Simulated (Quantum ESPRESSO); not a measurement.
# RbLiH2 (invented, alpha-NaFeO2 type): deformation potentials from strained cells, part 2 of 3

Aim: how do the band edges of RbLiH2 (invented, alpha-NaFeO2 type) move and split under small strains? The cell was relaxed beforehand at this level; its volume lies 2.2 % under that of the starting entry.

Quantum ESPRESSO 7.5; DFT PBEsol, scalar-relativistic, plane waves, PseudoDojo norm-conserving pseudopotentials.

So far. Step 2 (Ground state): At this level the gap is 2.50 eV on the k-mesh of the self-consistent run, which can miss the band edges. Step 3 (Effective masses): The refined gap is 2.477 eV, 27 meV under the value on the ground-state mesh, which misses an extremum.

## 8. Ground state of the strained cell: along x, +1 %

A stretch along x gives the potentials and stresses for that axis.

The cell differs from the one that the last finished run ended in (a 6.301 → 6.369 Å, b 6.301 → 6.369 Å, c 6.301 → 6.364 Å, γ 31.9 → 32.2°).

The input, relax.in:

```
&control
   calculation = 'relax'
   prefix = 'x'
   outdir = './tmp'
   pseudo_dir = './pseudo'
   tprnfor = .true.
   tstress = .true.
   forc_conv_thr = 1.5d-04
   etot_conv_thr = 1.0d-06
   nstep = 40
/
&system
   ibrav = 0
   nat = 4
   ntyp = 3
   ecutwfc = 74.0
   occupations = 'fixed'
   nbnd = 9
/
&electrons
   conv_thr = 1.0d-10
   mixing_beta = 0.7
   electron_maxstep = 100
/
&ions
/
ATOMIC_SPECIES
 Li      6.9400  Li.upf
 Rb     85.4678  Rb.upf
 H       1.0080  H.upf
CELL_PARAMETERS angstrom
     1.768688969    1.011042626    6.034478930
    -1.768688969    1.011042626    6.034478930
     0.000000000   -2.022085253    6.034478930
ATOMIC_POSITIONS crystal
 Li     0.000000000   0.000000000   0.000000000
 Rb     0.500000000   0.500000000   0.500000000
 H      0.272201237   0.272201237   0.272201237
 H      0.727798763   0.727798763   0.727798763
K_POINTS automatic
 6 6 6 0 0 0
```

Run with:

```
OMP_NUM_THREADS=1 mpirun -n 4 pw.x -nk 4 -in relax.in > relax.out
```

The program printed:

```text
[banner, memory and clock lines left out]
Program PWSCF v.7.5

     Message from routine setup:
     using ibrav=0 with symmetry is DISCOURAGED, use correct ibrav instead

     G-vector sticks info

     bravais-lattice index     =            0
     lattice parameter (alat)  =      12.0359  a.u.
     unit-cell volume          =     436.9267 (a.u.)^3
     number of atoms/cell      =            4
     number of atomic types    =            3
     number of electrons       =        14.00
[...]
bfgs converged in  12 scf cycles and  11 bfgs steps
     (criteria: energy <  1.0E-06 Ry, force <  1.5E-04 Ry/Bohr)

     End of BFGS Geometry Optimization

     Final energy             =     -70.7285357109 Ry

     File ./tmp/x.bfgs deleted, as requested
Begin final coordinates

ATOMIC_POSITIONS (crystal)
[...]
H                0.2693698057        0.2693698057        0.2773377313
H                0.7306301943        0.7306301943        0.7226622687
End final coordinates

     XML data file, charge density, pseudopotentials, collected wavefunctions
[key lines of the parts left out:]
!    total energy              =     -70.72853571 Ry
convergence has been achieved in   5 iterations
```

Wall time 4.6 min (4 MPI ranks of Arm Neoverse V1, shared host); peak memory 0.17 GiB.

Relaxation path:

```csv
step,energy less that of the first step (eV),largest force (eV/Å)
1,0.0000,0.0180
2,0.0000,0.0176
3,0.0000,0.0171
4,0.0000,0.0164
5,-0.0001,0.0153
6,-0.0001,0.0138
7,-0.0002,0.0115
8,-0.0002,0.0083
9,-0.0003,0.0046
10,-0.0003,0.0042
11,-0.0003,0.0040
12,-0.0003,0.0036
```

The atoms that moved most (Å):

| atom | dx | dy | dz | length |
| --- | --- | --- | --- | --- |
| H4 | 0.000 | 0.016 | 0.003 | 0.016 |
| H3 | 0.000 | -0.016 | -0.003 | 0.016 |

The relaxed structure:

```
CELL_PARAMETERS angstrom
1.76869 1.01104 6.03448
-1.76869 1.01104 6.03448
0.00000 -2.02209 6.03448
ATOMIC_POSITIONS crystal
Li 0.00000 0.00000 0.00000
Rb 0.50000 0.50000 0.50000
H 0.26937 0.26937 0.27734
H 0.73063 0.73063 0.72266
```

First to last step the energy falls by 0.000 eV; the largest move, 0.016 Å, is that of H3 and 1 other atom alike.

## 9. Strained cell: along x, +1 %

The input, bands.in:

```
&control
  verbosity = 'high'
   calculation = 'bands'
   prefix = 'x'
   outdir = './tmp'
   pseudo_dir = './pseudo'
/
&system
  nbnd = 14
   ibrav = 0
   nat = 4
   ntyp = 3
   ecutwfc = 74.0
   occupations = 'fixed'
/
&electrons
  diago_full_acc = .true.
  diago_thr_init = 1.0d-9
   conv_thr = 1.0d-10
   mixing_beta = 0.7
   electron_maxstep = 100
/
ATOMIC_SPECIES
 Li      6.9400  Li.upf
 Rb     85.4678  Rb.upf
 H       1.0080  H.upf
CELL_PARAMETERS angstrom
     1.768688969    1.011042626    6.034478930
    -1.768688969    1.011042626    6.034478930
     0.000000000   -2.022085253    6.034478930
ATOMIC_POSITIONS crystal
 Li     0.000000000   0.000000000   0.000000000
 Rb     0.500000000   0.500000000   0.500000000
 H      0.269369806   0.269369806   0.277337731
 H      0.730630194   0.730630194   0.722662269
K_POINTS crystal
 10
   0.000000000  0.500000000  0.500000000 1
   0.500000000  0.000000000  0.500000000 1
   0.500000000  0.500000000  0.000000000 1
   0.000000000  0.000000000  0.000000000 1
   0.000000000  0.000000000  0.500000000 1
   0.000000000  0.500000000  0.000000000 1
   0.500000000  0.000000000  0.000000000 1
   0.000000000  0.000000000  0.500000000 1
   0.000000000  0.500000000  0.000000000 1
   0.500000000  0.000000000  0.000000000 1
```

Run with:

```
OMP_NUM_THREADS=1 mpirun -n 4 pw.x -nk 4 -in bands.in > bands.out
```

The program printed:

```text
[banner, memory and clock lines left out]
Program PWSCF v.7.5

     Atomic positions and unit cell read from directory:
     ./tmp/x.save/

     Message from routine setup:
     using ibrav=0 with symmetry is DISCOURAGED, use correct ibrav instead

     G-vector sticks info

     bravais-lattice index     =            0
     lattice parameter (alat)  =      12.0359  a.u.
     unit-cell volume          =     436.9267 (a.u.)^3
     number of atoms/cell      =            4
     number of atomic types    =            3
     number of electrons       =        14.00
[...]
k = 0.0000 1.0499 0.3518 (  4714 PWs)   bands (ev):

   -41.7915 -23.8993  -9.1547  -7.8970  -7.8522   1.5981   1.7740   5.0969
     7.5047   8.0761   9.8849  10.8254  11.1133  11.3308

          k = 0.0000 0.0000 0.0000 (  4679 PWs)   bands (ev):

   -41.7938 -24.1317  -8.2546  -7.5259  -7.5100  -0.7924   2.1680   5.1324
     9.4902   9.6537  11.6252  11.6630  12.4313  12.5109

     [... levels at further points cut ...]
          k = 0.9003 0.5250 0.1759 (  4718 PWs)   bands (ev):

   -41.7916 -23.9077  -9.1425  -7.8629  -7.8532   0.9025   2.5981   5.2580
     6.6237   7.7731   9.8473  11.1819  11.3234  13.7656

     XML data file, pseudopotentials, collected wavefunctions
```

Elapsed: 7.5 s, on 4 MPI ranks; peak memory 0.17 GiB.

From the highest filled level of the list; bands 1 to 7 are filled. Levels at the listed points:

| k1 | k2 | k3 | band 5 (eV) | band 6 (eV) | band 7 (eV) | band 8 (eV) | band 9 (eV) | band 10 (eV) |
| --- | --- | --- | --- | --- | --- | --- | --- | --- |
| 0 | 0.5 | 0.5 | -10.53 | -1.069 | -0.9442 | 2.455 | 4.757 | 5.401 |
| 0.5 | 0 | 0.5 | -10.53 | -1.069 | -0.9442 | 2.455 | 4.757 | 5.401 |
| 0.5 | 0.5 | 0 | -10.52 | -1.067 | -0.8909 | 2.432 | 4.84 | 5.411 |
| 0 | 0 | 0 | -10.17 | -3.457 | -0.4969 | 2.467 | 6.825 | 6.989 |
| 0 | 0 | 0.5 | -10.51 | -1.757 | 0 | 2.605 | 3.965 | 5.06 |
| 0 | 0.5 | 0 | -10.52 | -1.762 | -0.0668 | 2.593 | 3.959 | 5.108 |
| 0.5 | 0 | 0 | -10.52 | -1.762 | -0.0668 | 2.593 | 3.959 | 5.108 |
| 0 | 0 | 0.5 | -10.51 | -1.757 | 0 | 2.605 | 3.965 | 5.06 |
| 0 | 0.5 | 0 | -10.52 | -1.762 | -0.0668 | 2.593 | 3.959 | 5.108 |
| 0.5 | 0 | 0 | -10.52 | -1.762 | -0.0668 | 2.593 | 3.959 | 5.108 |

## 10. Ground state of the strained cell: along x, -1 %

The same strain reversed: the difference of the two runs gives the linear term.

The cell differs from the one that the last finished run ended in (γ 32.2 → 31.6°; other edges change by under 0.2 %).

Changes to relax.in since step 8:

```diff
@@ -31,4 +31,4 @@
 CELL_PARAMETERS angstrom
-     1.768688969    1.011042626    6.034478930
-    -1.768688969    1.011042626    6.034478930
+     1.733665425    1.011042626    6.034478930
+    -1.733665425    1.011042626    6.034478930
      0.000000000   -2.022085253    6.034478930
```

Run with:

```
OMP_NUM_THREADS=1 mpirun -n 4 pw.x -nk 4 -in relax.in > relax.out
```

The program printed:

```text
[banner, memory and clock lines left out]
Program PWSCF v.7.5

     Message from routine setup:
     using ibrav=0 with symmetry is DISCOURAGED, use correct ibrav instead

     G-vector sticks info

     bravais-lattice index     =            0
     lattice parameter (alat)  =      12.0176  a.u.
     unit-cell volume          =     428.2747 (a.u.)^3
     number of atoms/cell      =            4
     number of atomic types    =            3
     number of electrons       =        14.00
[...]
bfgs converged in  12 scf cycles and  11 bfgs steps
     (criteria: energy <  1.0E-06 Ry, force <  1.5E-04 Ry/Bohr)

     End of BFGS Geometry Optimization

     Final energy             =     -70.7285247255 Ry

     File ./tmp/x.bfgs deleted, as requested
Begin final coordinates

ATOMIC_POSITIONS (crystal)
[...]
H                0.2748855462        0.2748855462        0.2673382153
H                0.7251144538        0.7251144538        0.7326617847
End final coordinates

     XML data file, charge density, pseudopotentials, collected wavefunctions
[key lines of the parts left out:]
!    total energy              =     -70.72852473 Ry
convergence has been achieved in   5 iterations
```

Elapsed: 4.8 min, on 4 MPI ranks; peak memory 0.17 GiB; 19 min of CPU time.

The steps of the relaxation:

| step | energy less that of the first step (eV) | largest force (eV/Å) |
| --- | --- | --- |
| 1 | 0.0000 | 0.0182 |
| 2 | 0.0000 | 0.0177 |
| 3 | 0.0000 | 0.0172 |
| 4 | 0.0000 | 0.0164 |
| 5 | -0.0001 | 0.0153 |
| 6 | -0.0001 | 0.0137 |
| 7 | -0.0002 | 0.0112 |
| 8 | -0.0002 | 0.0079 |
| 9 | -0.0003 | 0.0047 |
| 10 | -0.0003 | 0.0046 |
| 11 | -0.0003 | 0.0043 |
| 12 | -0.0003 | 0.0038 |

The atoms that moved most (Å):

```csv
atom,dx,dy,dz,length
H4,0.000,-0.015,-0.003,0.016
H3,0.000,0.015,0.003,0.016
```

Final coordinates:

```cif
data_structure
_symmetry_space_group_name_H-M 'P 1'
_symmetry_Int_Tables_number 1
_cell_length_a 6.3595
_cell_length_b 6.3595
_cell_length_c 6.3643
_cell_angle_alpha 31.874
_cell_angle_beta 31.874
_cell_angle_gamma 31.640
_cell_volume 63.46
loop_
_atom_site_label
_atom_site_type_symbol
_atom_site_fract_x
_atom_site_fract_y
_atom_site_fract_z
_atom_site_occupancy
Li1 Li 0.00000 0.00000 0.00000 1
Rb2 Rb 0.50000 0.50000 0.50000 1
H3 H 0.27489 0.27489 0.26734 1
H4 H 0.72511 0.72511 0.73266 1
```

First to last step the energy falls by 0.000 eV; the largest move, 0.016 Å, is that of H4 and 1 other atom alike.

## 11. Strained cell: along x, -1 %

Changes to bands.in since step 9:

```diff
@@ -27,4 +27,4 @@
 CELL_PARAMETERS angstrom
-     1.768688969    1.011042626    6.034478930
-    -1.768688969    1.011042626    6.034478930
+     1.733665425    1.011042626    6.034478930
+    -1.733665425    1.011042626    6.034478930
      0.000000000   -2.022085253    6.034478930
@@ -33,4 +33,4 @@
  Rb     0.500000000   0.500000000   0.500000000
- H      0.269369806   0.269369806   0.277337731
- H      0.730630194   0.730630194   0.722662269
+ H      0.274885546   0.274885546   0.267338215
+ H      0.725114454   0.725114454   0.732661785
 K_POINTS crystal
```

Run with:

```
OMP_NUM_THREADS=1 mpirun -n 4 pw.x -nk 4 -in bands.in > bands.out
```

The program printed:

```text
[banner, memory and clock lines left out]
Program PWSCF v.7.5

     Atomic positions and unit cell read from directory:
     ./tmp/x.save/

     Message from routine setup:
     using ibrav=0 with symmetry is DISCOURAGED, use correct ibrav instead

     G-vector sticks info

     bravais-lattice index     =            0
     lattice parameter (alat)  =      12.0176  a.u.
     unit-cell volume          =     428.2747 (a.u.)^3
     number of atoms/cell      =            4
     number of atomic types    =            3
     number of electrons       =        14.00
[...]
k = 0.0000 1.0483 0.3513 (  4588 PWs)   bands (ev):

   -41.5699 -23.8114  -9.1123  -7.7552  -7.7365   1.7169   1.8243   5.2516
     7.5834   8.1699   9.9949  11.1877  11.5919  11.6854

          k = 0.0000 0.0000 0.0000 (  4603 PWs)   bands (ev):

   -41.5725 -24.0559  -8.1748  -7.3889  -7.3700  -0.7054   2.2851   5.2484
     9.6357   9.8059  11.7401  11.9300  12.6759  12.7681

     [... levels at further points cut ...]
          k = 0.9171 0.5242 0.1756 (  4616 PWs)   bands (ev):

   -41.5698 -23.8020  -9.1244  -7.7730  -7.7363   1.0156   2.7958   5.3697
     6.7160   7.9490   9.9926  11.4583  11.4991  13.9601

     XML data file, pseudopotentials, collected wavefunctions
```

Elapsed: 7.6 s, on 4 MPI ranks; peak memory 0.17 GiB.

From the highest filled level of the list; bands 1 to 7 are filled. Levels at the listed points:

| k1 | k2 | k3 | band 5 (eV) | band 6 (eV) | band 7 (eV) | band 8 (eV) | band 9 (eV) | band 10 (eV) |
| --- | --- | --- | --- | --- | --- | --- | --- | --- |
| 0 | 0.5 | 0.5 | -10.54 | -1.075 | -0.9175 | 2.431 | 4.871 | 5.387 |
| 0.5 | 0 | 0.5 | -10.54 | -1.075 | -0.9175 | 2.431 | 4.871 | 5.387 |
| 0.5 | 0.5 | 0 | -10.53 | -1.079 | -0.9716 | 2.456 | 4.788 | 5.374 |
| 0 | 0 | 0 | -10.17 | -3.501 | -0.5107 | 2.453 | 6.84 | 7.01 |
| 0 | 0 | 0.5 | -10.53 | -1.788 | -0.0666 | 2.564 | 3.915 | 5.197 |
| 0 | 0.5 | 0 | -10.53 | -1.78 | 0 | 2.574 | 3.92 | 5.153 |
| 0.5 | 0 | 0 | -10.53 | -1.78 | 0 | 2.574 | 3.92 | 5.153 |
| 0 | 0 | 0.5 | -10.53 | -1.788 | -0.0666 | 2.564 | 3.915 | 5.197 |
| 0 | 0.5 | 0 | -10.53 | -1.78 | 0 | 2.574 | 3.92 | 5.153 |
| 0.5 | 0 | 0 | -10.53 | -1.78 | 0 | 2.574 | 3.92 | 5.153 |

## 12. Ground state of the strained cell: along z, +1 %

A stretch along z gives the potentials and stresses for that axis.

The cell differs from the one that the last finished run ended in (a 6.359 → 6.422 Å, b 6.359 → 6.422 Å, c 6.364 → 6.422 Å, α 31.9 → 31.7°, β 31.9 → 31.7°).

Changes to relax.in since step 10:

```diff
@@ -31,5 +31,5 @@
 CELL_PARAMETERS angstrom
-     1.733665425    1.011042626    6.034478930
-    -1.733665425    1.011042626    6.034478930
-     0.000000000   -2.022085253    6.034478930
+     1.751177197    1.011042626    6.094823719
+    -1.751177197    1.011042626    6.094823719
+     0.000000000   -2.022085253    6.094823719
 ATOMIC_POSITIONS crystal
```

Run with:

```
OMP_NUM_THREADS=1 mpirun -n 4 pw.x -nk 4 -in relax.in > relax.out
```

The program printed:

```text
[banner, memory and clock lines left out]
Program PWSCF v.7.5

     Message from routine setup:
     using ibrav=0 with symmetry is DISCOURAGED, use correct ibrav instead

     G-vector sticks info

     bravais-lattice index     =            0
     lattice parameter (alat)  =      12.1349  a.u.
     unit-cell volume          =     436.9267 (a.u.)^3
     number of atoms/cell      =            4
     number of atomic types    =            3
     number of electrons       =        14.00
[...]
bfgs converged in   8 scf cycles and   7 bfgs steps
     (criteria: energy <  1.0E-06 Ry, force <  1.5E-04 Ry/Bohr)

     End of BFGS Geometry Optimization

     Final energy             =     -70.7284921306 Ry

     File ./tmp/x.bfgs deleted, as requested
Begin final coordinates

ATOMIC_POSITIONS (crystal)
[...]
H                0.2718426619        0.2718426619        0.2718426619
H                0.7281573381        0.7281573381        0.7281573381
End final coordinates

     XML data file, charge density, pseudopotentials, collected wavefunctions
[key lines of the parts left out:]
!    total energy              =     -70.72849213 Ry
convergence has been achieved in   6 iterations
```

It took 1.8 min on 4 MPI ranks; peak memory 0.17 GiB.

## 13. Strained cell: along z, +1 %

Changes to bands.in since step 11:

```diff
@@ -27,5 +27,5 @@
 CELL_PARAMETERS angstrom
-     1.733665425    1.011042626    6.034478930
-    -1.733665425    1.011042626    6.034478930
-     0.000000000   -2.022085253    6.034478930
+     1.751177197    1.011042626    6.094823719
+    -1.751177197    1.011042626    6.094823719
+     0.000000000   -2.022085253    6.094823719
 ATOMIC_POSITIONS crystal
@@ -33,4 +33,4 @@
  Rb     0.500000000   0.500000000   0.500000000
- H      0.274885546   0.274885546   0.267338215
- H      0.725114454   0.725114454   0.732661785
+ H      0.271842662   0.271842662   0.271842662
+ H      0.728157338   0.728157338   0.728157338
 K_POINTS crystal
```

Run with:

```
OMP_NUM_THREADS=1 mpirun -n 4 pw.x -nk 4 -in bands.in > bands.out
```

The program printed:

```text
[banner, memory and clock lines left out]
Program PWSCF v.7.5

     Atomic positions and unit cell read from directory:
     ./tmp/x.save/

     Message from routine setup:
     using ibrav=0 with symmetry is DISCOURAGED, use correct ibrav instead

     G-vector sticks info

     bravais-lattice index     =            0
     lattice parameter (alat)  =      12.1349  a.u.
     unit-cell volume          =     436.9267 (a.u.)^3
     number of atoms/cell      =            4
     number of atomic types    =            3
     number of electrons       =        14.00
[...]
k =-0.0000 1.0586 0.3512 (  4696 PWs)   bands (ev):

   -41.7576 -23.9454  -9.2196  -7.9081  -7.8862   1.6115   1.7458   5.1103
     7.4411   8.0134   9.8048  10.9324  11.3114  11.3706

          k = 0.0000 0.0000 0.0000 (  4651 PWs)   bands (ev):

   -41.7600 -24.1834  -8.2952  -7.5398  -7.5398  -0.7880   2.1100   5.0901
     9.5681   9.5681  11.4844  11.7338  12.5373  12.5373

     [... levels at further points cut ...]
          k = 0.9167 0.5293 0.1756 (  4704 PWs)   bands (ev):

   -41.7576 -23.9455  -9.2189  -7.9077  -7.8789   0.9272   2.6270   5.2480
     6.5770   7.7557   9.8935  11.2165  11.2349  13.6655

     XML data file, pseudopotentials, collected wavefunctions
```

The job ended after 7.5 s (4 MPI ranks; peak memory 0.17 GiB).

From the highest filled level of the list; bands 1 to 7 are filled. Levels at the listed points:

```csv
k1,k2,k3,band 5 (eV),band 6 (eV),band 7 (eV),band 8 (eV),band 9 (eV),band 10 (eV)
0,0.5,0.5,-10.51,-1.016,-0.8813,2.483,4.814,5.386
0.5,0,0.5,-10.51,-1.016,-0.8813,2.483,4.814,5.386
0.5,0.5,0,-10.51,-1.016,-0.8813,2.483,4.814,5.386
0,0,0,-10.17,-3.415,-0.517,2.463,6.941,6.941
0,0,0.5,-10.51,-1.7,0,2.621,3.95,5.129
0,0.5,0,-10.51,-1.7,0,2.621,3.95,5.129
0.5,0,0,-10.51,-1.7,0,2.621,3.95,5.129
0,0,0.5,-10.51,-1.7,0,2.621,3.95,5.129
0,0.5,0,-10.51,-1.7,0,2.621,3.95,5.129
0.5,0,0,-10.51,-1.7,0,2.621,3.95,5.129
```

## 14. Ground state of the strained cell: along z, -1 %

The opposite sign, so that central differences cancel the even orders.

The cell differs from the one that the last finished run ended in (a 6.422 → 6.307 Å, b 6.422 → 6.307 Å, c 6.422 → 6.307 Å, α 31.7 → 32.2°, β 31.7 → 32.2°, γ 31.7 → 32.2°).

Changes to relax.in since step 12:

```diff
@@ -31,5 +31,5 @@
 CELL_PARAMETERS angstrom
-     1.751177197    1.011042626    6.094823719
-    -1.751177197    1.011042626    6.094823719
-     0.000000000   -2.022085253    6.094823719
+     1.751177197    1.011042626    5.974134141
+    -1.751177197    1.011042626    5.974134141
+     0.000000000   -2.022085253    5.974134141
 ATOMIC_POSITIONS crystal
```

Run with:

```
OMP_NUM_THREADS=1 mpirun -n 4 pw.x -nk 4 -in relax.in > relax.out
```

The program printed:

```text
[banner, memory and clock lines left out]
Program PWSCF v.7.5

     Message from routine setup:
     using ibrav=0 with symmetry is DISCOURAGED, use correct ibrav instead

     G-vector sticks info

     bravais-lattice index     =            0
     lattice parameter (alat)  =      11.9186  a.u.
     unit-cell volume          =     428.2747 (a.u.)^3
     number of atoms/cell      =            4
     number of atomic types    =            3
     number of electrons       =        14.00
[...]
bfgs converged in   8 scf cycles and   7 bfgs steps
     (criteria: energy <  1.0E-06 Ry, force <  1.5E-04 Ry/Bohr)

     End of BFGS Geometry Optimization

     Final energy             =     -70.7284782044 Ry

     File ./tmp/x.bfgs deleted, as requested
Begin final coordinates

ATOMIC_POSITIONS (crystal)
[...]
H                0.2725755836        0.2725755836        0.2725755836
H                0.7274244164        0.7274244164        0.7274244164
End final coordinates

     XML data file, charge density, pseudopotentials, collected wavefunctions
[key lines of the parts left out:]
!    total energy              =     -70.72847820 Ry
convergence has been achieved in   6 iterations
```

Run time: 1.8 min. Hardware: 4 MPI ranks; peak memory 0.17 GiB.

(Part 2 of 3 ends here.)

[Launcher and loader lines and one remark on files are left out of these logs.]

[Logs are printed without paths, hosts, clocks, repeated set-up lines and the standing remarks that a program may print on its own settings, such as how far it seeks lower states.]

[Hosts, paths, dates, database ids (printed as entryN), source tags and the programs' standing remarks are cut or masked in the printed files.]
